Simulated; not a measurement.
# How fast states decay through Lu2InBO6, part 2 of 3

Aim: relax a made-up compound, Lu2InBO6, and see how good a tunnel barrier it would be. It is built by putting In for part of the B in the LuBO3 structure of space group Cmcm, with the volume rescaled by atomic radii. The parent structure comes from the Materials Project.

PBEsol DFT, plane waves, PAW files (the session's first sound run).

So far, decay constant at the filling level, zone centre (Å⁻¹): step 4 (complex bands, plane (001), k-mesh 4×8×8) 0.268.

The structure was built from a prototype and need not be the compound's stable phase.

### 6. Decaying states in the gap, plane (100), k-mesh 8×8×4

The same for the (100) plane, at (0, 0), (0, -0.5) and (0.5, 0), to see how the decay depends on direction.

input.yaml

```yaml
crystal:
  lattice:
    - [3.649591676, 0.0, 0.0]
    - [1.824795838, 3.260162115, 0.0]
    - [0.0, 0.0, 10.230257983]
  atoms:
    - { symbol: Lu, position: [0.0010362306, 0.9979275388, 0.0373754091] }
    - { symbol: Lu, position: [0.0010362306, 0.9979275388, 0.4626245909] }
    - { symbol: In, position: [0.6680622413, 0.6638755174, 0.75] }
    - { symbol: B, position: [0.2578154139, 0.4843691722, 0.25] }
    - { symbol: O, position: [0.9970033439, 0.0059933122, 0.75] }
    - { symbol: O, position: [0.6701729796, 0.6596540408, 0.9542614145] }
    - { symbol: O, position: [0.6701729796, 0.6596540408, 0.5457385855] }
    - { symbol: O, position: [0.342636808, 0.314726384, 0.374439407] }
    - { symbol: O, position: [0.342636808, 0.314726384, 0.125560593] }
    - { symbol: O, position: [0.0494269645, 0.901146071, 0.25] }
kpoints:
  mp_grid: { grid: [8, 8, 4] }
scf:
  occupations: { method: fixed }
hamiltonian:
  xc: pbesol
output:
  eigenvalues: true
  transmission:
    leads: [[0, 0]]
    kpoints: [[0.0, 0.0], [0.0, -0.5], [0.5, 0.0]]
    e_range: [-1.0, 3.12]
    de: 0.1
```

On the command line:

```console
$ dft run input.yaml --threads 2 --pin off --max-ram 4096MiB --backend cpu --events-out ev --progress --plain --runs-dir out
```

Run time: 89 s. Hardware: 2 threads of Arm Neoverse N1, shared host; peak memory 0.6 GiB.

This step gave:

```
decay constant at the filling level, zone centre          : 0.2964 Å⁻¹
decay constant at the filling level, slowest listed point : 0.2964 Å⁻¹
```

K parallel (0, 0); values up to 1.5 1/Å, a degenerate pair printed once or twice; energies at which all values exceed this have no row. The Im kz of the slowest decaying states by energy, zero at the highest filled level on the SCF mesh:

```
energy (eV)  decay 1 (Å⁻¹)  decay 2 (Å⁻¹)  decay 3 (Å⁻¹)  decay 4 (Å⁻¹)
      -1.00         0.0847          0.382          0.511          0.800
      -0.80          0.122          0.368          0.376          0.434
      -0.70          0.276          0.313          0.348          0.461
      -0.50          0.101          0.309          0.384          0.517
      -0.30          0.211          0.419          0.436          0.457
      -0.20          0.231          0.447          0.449          0.525
       0.00          0.261          0.466          0.494          0.642
       0.10          0.272          0.473          0.512          0.662
       0.30          0.288          0.485          0.542          0.686
       0.50          0.297          0.494          0.566          0.704
       0.60          0.300          0.498          0.577          0.711
       0.80          0.302          0.503          0.596          0.724
       1.00          0.300          0.507          0.612          0.733
       1.10          0.296          0.508          0.620          0.737
       1.30          0.285          0.510          0.633          0.743
       1.50          0.267          0.511          0.644          0.747
       1.60          0.255          0.511          0.649          0.749
       1.80          0.219          0.511          0.658          0.750
       2.00          0.151          0.510          0.666          0.746
       2.10         0.0718          0.509          0.669          0.743
       2.30         0.0303          0.508          0.676          0.736
       2.40          0.138          0.507          0.679          0.731
       2.60          0.209          0.504          0.686          0.720
       2.80          0.244          0.502          0.700          0.744
       2.90          0.256          0.500          0.698          0.741
       3.10          0.273          0.497          0.693          0.736
```

K parallel (0, -0.5); values up to 1.5 1/Å, a degenerate pair printed once or twice; energies at which all values exceed this have no row. Table of Im kz of the slowest decaying states by energy, zero at the highest filled level on the SCF mesh:

```
energy (eV)  decay 1 (Å⁻¹)  decay 2 (Å⁻¹)  decay 3 (Å⁻¹)  decay 4 (Å⁻¹)
      -1.00          0.213          0.359          0.512          0.931
      -0.80         0.0802          0.531          0.538          0.903
      -0.70          0.163          0.549          0.589          0.888
      -0.50         0.0343          0.273          0.567          0.655
      -0.30         0.0961          0.331          0.576          0.580
      -0.20         0.0702          0.353          0.585          0.625
       0.00         0.0164          0.385          0.591          0.844
       0.10          0.191          0.398          0.592          0.871
       0.30          0.328          0.419          0.589          0.913
       0.50          0.433          0.436          0.570          0.943
       0.60          0.439          0.522          0.950          0.959
       0.80          0.448          0.554          0.956          0.993
       1.00          0.454          0.582          0.967           1.01
       1.10          0.456          0.595          0.973           1.02
       1.30          0.460          0.617          0.985           1.02
       1.50          0.462          0.636          0.995           1.02
       1.60          0.463          0.645           1.00           1.02
       1.80          0.464          0.660           1.01           1.02
       2.00          0.464          0.673          0.994           1.01
       2.10          0.464          0.678          0.979           1.01
       2.30          0.463          0.688          0.950           1.00
       2.40          0.462          0.692          0.934           1.00
       2.60          0.459          0.698          0.904          0.996
       2.80          0.455          0.702          0.872          0.984
       2.90          0.453          0.704          0.855          0.975
       3.10          0.447          0.707          0.819          0.960
```

K parallel (0.5, 0); values up to 1.5 1/Å, a degenerate pair printed once or twice; energies at which all values exceed this have no row. Im kz of the slowest decaying states against energy, zero at the highest filled level on the SCF mesh:

```
energy (eV)  decay 1 (Å⁻¹)  decay 2 (Å⁻¹)  decay 3 (Å⁻¹)  decay 4 (Å⁻¹)
      -1.00          0.185          0.371          0.544           1.05
      -0.70          0.264          0.421           1.01           1.13
      -0.40          0.215          0.464          0.943           1.35
      -0.10          0.299          0.438          0.470          0.803
       0.00          0.357          0.425          0.564          0.777
       0.20          0.421          0.424          0.679          0.752
       0.50          0.429          0.491          0.744          0.768
       0.80          0.438          0.544          0.759          0.799
       1.00          0.443          0.575          0.755          0.817
       1.30          0.448          0.621          0.733          0.834
       1.60          0.451          0.683          0.840           1.02
       1.90          0.453          0.687          0.839          0.989
       2.20          0.452          0.688          0.835          0.977
       2.50          0.449          0.686          0.830          0.973
       2.80          0.445          0.681          0.823          0.975
       3.10          0.438          0.672          0.816          0.985
```

At the listed wavevectors the last open channel is at -0.10 eV and the next at +2.20 eV on the grid. At +1.10 eV, the grid energy nearest the filling level (the middle of the gap on the SCF mesh), the slowest state at the listed wavevectors decays with κ = 0.296 Å⁻¹, its amplitude falling by e over 3.4 Å; the first such run, plane (001), gave 0.268 Å⁻¹.

### 7. Band edges at another level, cutoff 1360.57 eV

This step: PBEsol DFT, plane waves, norm-conserving files.

The edges again with norm-conserving files, at the same atoms. Against that run the cutoff is 1361 eV against 420.

input.yaml

```yaml
crystal:
  lattice:
    - [1.8247958378, -3.2601621148, 0.0]
    - [1.8247958378, 3.2601621148, 0.0]
    - [0.0, 0.0, 10.2302579832]
  atoms:
    - { symbol: Lu, position: [-0.0010362306, 0.0010362306, -0.0373754091] }
    - { symbol: Lu, position: [-0.0010362306, 0.0010362306, 0.5373754091] }
    - { symbol: In, position: [0.3319377587, 0.6680622413, 0.25] }
    - { symbol: B, position: [0.7421845861, 0.2578154139, 0.75] }
    - { symbol: O, position: [0.0029966561, 0.9970033439, 0.25] }
    - { symbol: O, position: [0.3298270204, 0.6701729796, 0.0457385855] }
    - { symbol: O, position: [0.3298270204, 0.6701729796, 0.4542614145] }
    - { symbol: O, position: [0.657363192, 0.342636808, 0.625560593] }
    - { symbol: O, position: [0.657363192, 0.342636808, 0.874439407] }
    - { symbol: O, position: [0.9505730355, 0.0494269645, 0.75] }
kpoints:
  mp_grid: { grid: [8, 8, 4] }
  band_path: { path: [VBM, CBM], npoints: 30 }
scf:
  occupations: { method: fixed }
hamiltonian:
  xc: pbesol
  pseudopotentials: { kind: nc }
output:
  eigenvalues: true
```

Elapsed: 14 min, on 2 threads; peak memory 1.7 GiB.

Numbers from this step:

- free energy: -18003.0194 eV
- Fermi energy: 10.53 eV
- gap on the k-mesh: 2.128 eV
- gap on path: 2.127 eV, by band count; negative where bands overlap
- direct gap on path: 2.536 eV

The electronic bands at the labelled points (eV, zero at the Fermi level (highest filled level under fixed occupations); v1 is the highest filled band, c1 the lowest empty one):

```
  point     v4     v3     v2     v1    c1    c2    c3    c4
    VBM  -1.13  -0.76  -0.26   0.00  4.68  5.30  5.88  6.19
halfway  -1.11  -0.67  -0.35  -0.25  5.12  5.74  5.94  6.29
    CBM  -0.84  -0.58  -0.53  -0.41  2.13  5.88  6.00  6.19
```

The searched edges give 2.13 eV, as on the mesh.

### 8. Complex bands at another level

This step: PBEsol DFT, plane waves, norm-conserving files; complex bands by layer matching along the plane's normal.

The complex bands at that level, over its own gap, at (0, 0) and (-0.5, 0).

input.yaml

```yaml
crystal:
  lattice:
    - [10.230257983, 0.0, 0.0]
    - [0.0, 3.649591676, 0.0]
    - [0.0, 1.824795838, 3.260162115]
  atoms:
    - { symbol: Lu, position: [0.9626245909, 0.9989637694, 0.0020724612] }
    - { symbol: Lu, position: [0.5373754091, 0.9989637694, 0.0020724612] }
    - { symbol: In, position: [0.25, 0.3319377587, 0.3361244826] }
    - { symbol: B, position: [0.75, 0.7421845861, 0.5156308278] }
    - { symbol: O, position: [0.25, 0.0029966561, 0.9940066878] }
    - { symbol: O, position: [0.0457385855, 0.3298270204, 0.3403459592] }
    - { symbol: O, position: [0.4542614145, 0.3298270204, 0.3403459592] }
    - { symbol: O, position: [0.625560593, 0.657363192, 0.685273616] }
    - { symbol: O, position: [0.874439407, 0.657363192, 0.685273616] }
    - { symbol: O, position: [0.75, 0.9505730355, 0.098853929] }
kpoints:
  mp_grid: { grid: [4, 8, 8] }
scf:
  occupations: { method: fixed }
hamiltonian:
  xc: pbesol
  pseudopotentials: { kind: nc }
output:
  eigenvalues: true
  transmission:
    leads: [[0, 0]]
    kpoints: [[0.0, 0.0], [-0.5, 0.0]]
    e_range: [-1.0, 3.13]
    de: 0.1
```

Run time: 0.44 s. Hardware: 2 threads; peak memory 0.21 GiB.

The program refused the input before any cycle.

The program's message: “Error: memory limit exceeded: the `transmission` phase of `transmission` needs 7.26 GiB against the run's memory maximum of 4.00 GiB; largest carriers: transmission 6.88 GiB, unmodelled-tail allowance …”

(Continued in part 3 of 3.)

[Logs are printed without paths, hosts, clocks, repeated set-up lines and the standing remarks that a program may print on its own settings, such as how far it seeks lower states.]

[Hosts, paths, dates, database ids (printed as entryN), source tags and the programs' standing remarks are cut or masked in the printed files.]
